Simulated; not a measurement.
# Simulated STM of Mo(110)-(2x2)-Co surface alloy, part 4 of 4

What would an STM show on Mo(110)-(2x2)-Co surface alloy at several biases?

Plane-wave DFT, PBEsol, built-in PAW (the session's first sound run).

So far, work function, upper face (eV): step 2 (relaxing the slab, PBEsol) 4.51; step 3 (band densities for the images, PBEsol) 4.51; step 4 (another functional: hamiltonian.xc = "lda") 4.71; step 5 (another functional: hamiltonian.xc = "pbe") 4.40.

### 6. Varying the input

This step: plane-wave DFT, PBEsol, built-in PAW; Tersoff-Hamann images.

A run with a changed input: it repeats the earlier run that gave the images with kpoints.mp_grid.grid from [12, 12, 1] to [3, 3, 1]; its output block differs too.

File input.yaml:

```yaml
crystal:
  lattice:
    - [5.4559600438, 0.0, 0.0]
    - [1.8186533479, 5.1439284598, 0.0]
    - [0.0, 0.0, 23.9821590822]
  atoms:
    - { symbol: Mo, position: [0.0, 0.0, 0.35443014] }
    - { symbol: Mo, position: [0.0, 0.5, 0.35443014] }
    - { symbol: Mo, position: [0.5, 0.0, 0.35443014] }
    - { symbol: Mo, position: [0.5, 0.5, 0.35443014] }
    - { symbol: Mo, position: [0.25, 0.25, 0.447306947] }
    - { symbol: Mo, position: [0.25, 0.75, 0.447306947] }
    - { symbol: Mo, position: [0.75, 0.25, 0.447306947] }
    - { symbol: Mo, position: [0.75, 0.75, 0.447306947] }
    - { symbol: Mo, position: [-0.0042440961, -0.0042440961, 0.5402876019] }
    - { symbol: Mo, position: [0.0046511365, 0.4953488635, 0.5388573063] }
    - { symbol: Mo, position: [0.4953488635, 0.0046511365, 0.5388573063] }
    - { symbol: Mo, position: [0.5042440961, 0.5042440961, 0.5402876019] }
    - { symbol: Mo, position: [0.25, 0.25, 0.6250740409] }
    - { symbol: Mo, position: [0.25, 0.75, 0.6257991891] }
    - { symbol: Mo, position: [0.75, 0.25, 0.6257991891] }
    - { symbol: Co, position: [0.75, 0.75, 0.6180232451], spin: 2.0 }
magnetization:
  spin_polarized: true
kpoints:
  mp_grid: { grid: [3, 3, 1] }
hamiltonian:
  xc: pbesol
scf:
  occupations: { method: fermi_dirac, width: 0.05 }
  convergence: { dr2_threshold: 1.0e-09 }
  n_extra_bands: 31
efield:
  axis: 3
  dipole_correction: true
  ramp_position: 0.97
  ramp_width: 0.06
output:
  band_densities: [{ e_range: [-1.0, 0] }, { e_range: [0, 1.0] }]
  write_potential: true
  write_density: true
  volumetric_format: npy
```

Started as:

```console
$ dft run input.yaml --threads 4 --pin off --max-ram 12288MiB --backend cpu --events-out ev --progress --plain --runs-dir out
```

Numbers of over 12 decimals in the logs are rounded to 6 here.

Output:

```text
[...]
Crystal: 16 atoms, lattice volume = 673.061 Å³
Basis set: ecut = 420 eV, 13133 PW (Γ)
Bands: 145, of which v1, the nominal top of the filled ones, is band 114 counted from 1 (113 counted from 0)
Symmetry: 4 space group operations
k-points: 4 of 9
[...]
Starting moments: Σ|m| = 2 μB on 1 of 16 sites
[...]
SCF iter   1: F=—  HF=-78556.393336 eV  |F-HF|=—  |Δ(HF+E_count)|=         —  Δρ=3.60e-2 (↑3.40e-2 ↓3.60e-2)  dr2=7.84e1  dr2_m=7.49e-1  M=1.187 μB ∫|m|=1.637 μB  β_m=0.74  ethr=3.10e-3  p=-0.000 e·Å  D=-5.48e-7 V/Å  ΔV_dip=0.00 eV  dr2_dipole=5.48e-1  V_vac-E_F(+/−)=6.28/6.28 eV  ⟨swp⟩=9.2  Hψ=5545  notcnv=0  defer=10
[...]
SCF iter  18: F=-78543.707033 eV  HF=-78543.707033 eV  |F-HF|=1.89e-10  |Δ(HF+E_count)|=  5.82e-11  Δρ=1.74e-7 (↑9.56e-8 ↓1.74e-7)  dr2=3.10e-10  dr2_m=5.65e-11  M=1.186 μB ∫|m|=1.782 μB  ethr=1.00e-12  p=0.049 e·Å  D=1.32e-2 V/Å  ΔV_dip=-0.32 eV  dr2_dipole=1.15e-11  V_vac-E_F(+/−)=4.57/4.88 eV  ⟨swp⟩=1.2  Hψ=2551  notcnv=0
SCF 1 converged in 18 iterations: F = -78543.707033 eV  dr2 = 3.10e-10
[...]
SCF converged after 18 iterations
Magnetization: 1.1855 μB (114.0928 up, 112.9072 down)
Absolute magnetization: 1.8005 μB (∫|ρ↑−ρ↓|, with the PAW one-centre terms)
[...]
Per-site moments (μB) at R_I (Å): [(0.015164, 1.125292), (-0.020829, 1.125292), (-0.020829, 1.125292), (0.015164, 1.125292), (0.022165, 1.107601), (0.014977, 1.125292), (0.014977, 1.125292), (-0.013096, 1.121692), (-0.010466, 1.066745), (0.019828, 1.025322), (0.019828, 1.025322), (-0.010466, 1.066745), (-0.026029, 1.064890), (0.035180, 1.066745), (0.035180, 1.066745), (1.128240, 1.025322)]
Free energy (F): -78543.707033 eV
[...]
Internal energy: -78543.575646 eV  (E = F + TS)
E sigma→0 (E₀):  -78543.641339 eV
Entropy (-TS):   -0.131386 eV (-8.212 meV/atom)
Fermi energy:    4.666028 eV
Dipole field:    D = 0.013164 V/Å  (p = 0.048963 e·Å, saw-weighted, corrected)
Work function:   Φ+ = 4.5653 eV   Φ− = 4.8810 eV
[...]
--- Band table (eV; the first three rows and the last of 8) ---
  k-point 0 ↑: bands = [... 110 lower, 5.2079, 5.4111, 5.5575, 5.5860, 5.6273, 5.6784, 5.7731, 5.9222, ... 27 higher]
  k-point 1 ↑: bands = [... 110 lower, 4.3841, 4.4276, 4.5495, 4.5954, 4.8508, 4.9676, 5.1161, 5.2938, ... 27 higher]
  k-point 2 ↑: bands = [... 110 lower, 4.2134, 4.3045, 4.3100, 4.4443, 4.5748, 4.5989, 4.6742, 4.7860, ... 27 higher]
  k-point 3 ↓: bands = [... 110 lower, 4.0157, 4.3960, 4.4942, 4.4982, 4.5254, 4.6826, 4.8274, 5.0000, ... 27 higher]
--- Band densities, each state counted as filled ---
  window                                       electrons  max residual (eV)  cut levels
  e_range: [-1, 0]                   7.888889 + 8.222222             2.5e-6           0
  e_range: [0, 1]                    7.000000 + 8.000000             4.4e-4           0
```

The job ended after 71 s (4 threads of Arm Neoverse V1, shared host; peak memory 2.4 GiB; 4.2 min of CPU time).

| quantity | this run | earlier run | difference |
| --- | --- | --- | --- |
| work function, upper face (eV) | 4.565 | 4.510 | 0.055 |
| work function, lower face (eV) | 4.881 | 4.819 | 0.062 |
| dipole along the normal (e·Å) | 0.04896 | 0.04796 | 0.0010 |
| total moment (μB) | 1.186 | 1.235 | -0.049 |
| decay constant at -1 V (Å⁻¹) | 1.173 | 1.167 | 0.0058 |
| corrugation at -1 V, setpoint from 3 Å (Å) | 0.2544 | 0.2409 | 0.014 |
| corrugation at -1 V, setpoint from 3 Å, polarised tip (Å) | 0.2812 | 0.2539 | 0.027 |
| decay constant at +1 V (Å⁻¹) | 1.090 | 1.046 | 0.044 |
| corrugation at +1 V, setpoint from 3 Å (Å) | 0.5918 | 0.5544 | 0.037 |

What moves beyond 0.01 in its unit (for the dipole 0.5 % and 5e-5 e·Å, for corrugations under 0.1 Å a tenth of their size): work function, lower face (+0.0618 eV), work function, upper face (+0.0553 eV), decay constant at +1 V (+0.044 Å⁻¹), dipole along the normal (+0.00101 e·Å) and corrugation at +1 V, setpoint from 3 Å (+0.0373 Å), among others.

The change shows in the results, which are not taken further.

### 7. Varying the input

Another changed input: it repeats the earlier run that gave the images with basis.ecutwfc to 250 eV, scf.n_extra_bands from 31 to 16 and scf.algorithm to density_mixing; its output block differs too.

input.yaml: that of step 6 with these lines changed.

```diff
@@ -25,3 +25,3 @@
 kpoints:
-  mp_grid: { grid: [3, 3, 1] }
+  mp_grid: { grid: [12, 12, 1] }
 hamiltonian:
@@ -31,3 +31,4 @@
   convergence: { dr2_threshold: 1.0e-09 }
-  n_extra_bands: 31
+  n_extra_bands: 16
+  algorithm: density_mixing
 efield:
@@ -42 +43,3 @@
   volumetric_format: npy
+basis:
+  ecutwfc: "250 eV"
```

Output:

```text
Warning: basis.ecutwfc = 250 eV is below the records' recommended 420 eV, and the density's cutoff is lower with it unless basis.ecutrho_ratio is high enough to keep the records' density cutoff: compare with a run at a higher cutoff
Warning: the band count 130 (scf.n_extra_bands) hosts the net moment |M| = 2.0000 μB (N_el = 227) but caps the reachable moment at 2·n_bands − N_el = 33.0000 μB, below the 138 bands that the automatic rule leaves for it — a moment growing past the seed, or the majority channel's smearing tail, pins there with fewer empty majority states than that count leaves; raise or omit scf.n_extra_bands unless the cap is intended
[...]
Crystal: 16 atoms, lattice volume = 673.061 Å³
Basis set: ecut = 250 eV, 5983 PW (Γ)
Bands: 130, of which v1, the nominal top of the filled ones, is band 114 counted from 1 (113 counted from 0)
Symmetry: 4 space group operations
k-points: 43 of 144
[...]
Starting moments: Σ|m| = 2 μB on 1 of 16 sites
[...]
SCF iter   1: F=—  HF=-78545.947871 eV  |F-HF|=—  |Δ(HF+E_count)|=         —  Δρ=3.62e-2 (↑3.62e-2 ↓3.57e-2)  dr2=8.53e1  dr2_m=7.41e-1  M=1.345 μB ∫|m|=1.676 μB  β_m=0.91  ethr=3.10e-3  p=0.000 e·Å  D=1.39e-5 V/Å  ΔV_dip=-0.00 eV  dr2_dipole=7.82e-1  V_vac-E_F(+/−)=6.21/6.21 eV  ⟨swp⟩=9.9  Hψ=57615  notcnv=0
[...]
SCF iter  23: F=-78531.480531 eV  HF=-78531.480531 eV  |F-HF|=5.09e-10  |Δ(HF+E_count)|=  1.46e-10  Δρ=9.51e-8 (↑5.34e-8 ↓9.51e-8)  dr2=2.58e-10  dr2_m=6.04e-12  M=1.116 μB ∫|m|=1.561 μB  ethr=1.00e-12  p=0.048 e·Å  D=1.29e-2 V/Å  ΔV_dip=-0.31 eV  dr2_dipole=9.63e-12  V_vac-E_F(+/−)=4.54/4.85 eV  ⟨swp⟩=2.4  Hψ=28230  notcnv=0
WARN: efield: at this solve's end the planar-averaged density reaches 2.93e-5 e/Å³ inside the ramp window [0.9283, 0.0717] (bound 1e-5 e/Å³), and -1.49e-5 e/Å³ on another of its planes; by the running means of the window's planes the mean density over a ramp is at most 1.05e-5 e/Å³, which is held to the bound (the quickstart, § The vacuum guard, A window that rings); the window's nearer edge stands 6.78 Å from this s [...]
SCF 1 converged in 23 iterations: F = -78531.480531 eV  dr2 = 2.58e-10
[...]
SCF converged after 23 iterations
an eigenvalue changed by more than its tolerance at an iteration that met the thresholds in force, so the SCF went on 2 times, its first undamped step at iteration 19: the last check found none over its tolerance
Magnetization: 1.1157 μB (114.0578 up, 112.9422 down)
Absolute magnetization: 1.5700 μB (∫|ρ↑−ρ↓|, with the PAW one-centre terms)
[...]
Per-site moments (μB) at R_I (Å): [(0.018610, 1.125292), (-0.023956, 1.125292), (-0.023956, 1.125292), (0.018610, 1.125292), (0.012289, 1.107601), (0.00706655, 1.125292), (0.00706655, 1.125292), (-0.010001, 1.121692), (-0.00154755, 1.066745), (0.025473, 1.025322), (0.025473, 1.025322), (-0.00154755, 1.066745), (-0.020376, 1.064890), (0.059872, 1.066745), (0.059872, 1.066745), (0.961394, 1.025322)]
Free energy (F): -78531.480531 eV
[...]
Internal energy: -78531.340836 eV  (E = F + TS)
E sigma→0 (E₀):  -78531.410683 eV
Entropy (-TS):   -0.139695 eV (-8.731 meV/atom)
Fermi energy:    4.715809 eV
Dipole field:    D = 0.012926 V/Å  (p = 0.048080 e·Å, saw-weighted, corrected)
Work function:   Φ+ = 4.5379 eV   Φ− = 4.8482 eV
[...]
Vacuum region:   at the solve's end the planar-averaged density reaches 2.93e-5 e/Å³ inside the ramp window [0.9283, 0.0717] (bound 1e-5 e/Å³), and -1.49e-5 e/Å³ on another of its planes; by the running means of the window's planes the mean density over a ramp is at most 1.05e-5 e/Å³, which is held to the bound (the quickstart, § The vacuum guard, A window that rings)
[...]
--- Band table (eV; the first three rows and the last of 86) ---
  k-point 0 ↑: bands = [... 110 lower, 5.2031, 5.4080, 5.5694, 5.6115, 5.6265, 5.6908, 5.7859, 5.9275, ... 12 higher]
  k-point 1 ↑: bands = [... 110 lower, 5.2010, 5.3571, 5.4013, 5.4629, 5.6304, 5.6851, 5.7115, 5.8250, ... 12 higher]
  k-point 2 ↑: bands = [... 110 lower, 4.9808, 5.1756, 5.2042, 5.2777, 5.3880, 5.4383, 5.5261, 5.6342, ... 12 higher]
  k-point 42 ↓: bands = [... 110 lower, 3.9821, 3.9868, 4.0178, 4.0587, 4.2097, 4.3392, 4.5031, 4.5835, ... 12 higher]
--- Band densities, each state counted as filled ---
  window                                       electrons  max residual (eV)  cut levels
  e_range: [-1, 0]                   7.222222 + 7.534722             3.7e-6           0
  e_range: [0, 1]                    8.979167 + 9.770833             4.6e-4           0
```

Wall time 10 min (4 threads); peak memory 3.6 GiB; 41 min of CPU time.

| quantity | this run | earlier run | difference |
| --- | --- | --- | --- |
| work function, upper face (eV) | 4.538 | 4.510 | 0.028 |
| work function, lower face (eV) | 4.848 | 4.819 | 0.029 |
| dipole along the normal (e·Å) | 0.04808 | 0.04796 | 1.2e-4 |
| total moment (μB) | 1.116 | 1.235 | -0.12 |
| decay constant at -1 V (Å⁻¹) | 1.163 | 1.167 | -0.0041 |
| corrugation at -1 V, setpoint from 3 Å (Å) | 0.2458 | 0.2409 | 0.0049 |
| corrugation at -1 V, setpoint from 3 Å, polarised tip (Å) | 0.2602 | 0.2539 | 0.0063 |
| decay constant at +1 V (Å⁻¹) | 1.041 | 1.046 | -0.0055 |
| corrugation at +1 V, setpoint from 3 Å (Å) | 0.5520 | 0.5544 | -0.0024 |

What moves beyond 0.01 in its unit (for the dipole 0.5 % and 5e-5 e·Å, for corrugations under 0.1 Å a tenth of their size): total moment (-0.119 μB), work function, lower face (+0.029 eV) and work function, upper face (+0.028 eV).

With this change the program also warns of density in the ramp of the sawtooth; these numbers are not the system's.

### 8. What came out

| Quantity | Value |
| --- | --- |
| work function | 4.51 eV |
| filled states, sample bias -0.3 V, setpoint the mean density at 3 Å | corrugation 0.24 Å, highest over Mo |
| filled states, sample bias -0.3 V, setpoint the mean density at 5 Å | corrugation 0.14 Å, highest over Mo |
| filled states, sample bias -1 V, setpoint the mean density at 3 Å | corrugation 0.24 Å, highest over Mo |
| filled states, sample bias -1 V, setpoint the mean density at 5 Å | corrugation 0.12 Å, highest over Mo |
| filled states, sample bias -2 V, setpoint the mean density at 3 Å | corrugation 0.16 Å, highest over Mo |
| filled states, sample bias -2 V, setpoint the mean density at 5 Å | corrugation 0.093 Å, highest over Mo |
| empty states, sample bias +0.3 V, setpoint the mean density at 3 Å | corrugation 0.45 Å, highest over Mo |
| empty states, sample bias +0.3 V, setpoint the mean density at 5 Å | corrugation 0.29 Å, highest over Mo |
| empty states, sample bias +1 V, setpoint the mean density at 3 Å | corrugation 0.55 Å, highest 1.1 Å off the nearest upper atom (Mo) |
| empty states, sample bias +1 V, setpoint the mean density at 5 Å | corrugation 0.28 Å, highest 1.1 Å off the nearest upper atom (Mo) |
| empty states, sample bias +2 V, setpoint the mean density at 3 Å | corrugation 0.66 Å, highest over Mo |
| empty states, sample bias +2 V, setpoint the mean density at 5 Å | corrugation 0.28 Å, highest 1.2 Å off the nearest upper atom (Mo) |

What this shows: The bright spots lie over Mo in the filled states and over Mo or, by bias and height, over a site between the upper atoms in the empty states, with corrugations from 0.093 to 0.66 Å. Between 3 and 5 Å the density falls as exp(−2κz) with κ from 1.01 to 1.20 Å⁻¹, so the current drops by a factor of 7.5 to 11 per ångström. A spin-polarised tip changes the corrugation; over all biases run the largest change is from 0.45 to 0.53 Å. The Tersoff-Hamann model takes an s-wave tip and leaves out forces between tip and sample. The in-plane cell was held at the value typed in, not relaxed. The magnetic order is the one reached from the typed start; other orders were not compared. Spin-orbit coupling is left out, which matters for the bands of elements this heavy.

[Logs are printed without paths, hosts, clocks, repeated set-up lines and the standing remarks that a program may print on its own settings, such as how far it seeks lower states.]

[Hosts, paths, dates, database ids (printed as entryN), source tags and the programs' standing remarks are cut or masked in the printed files.]
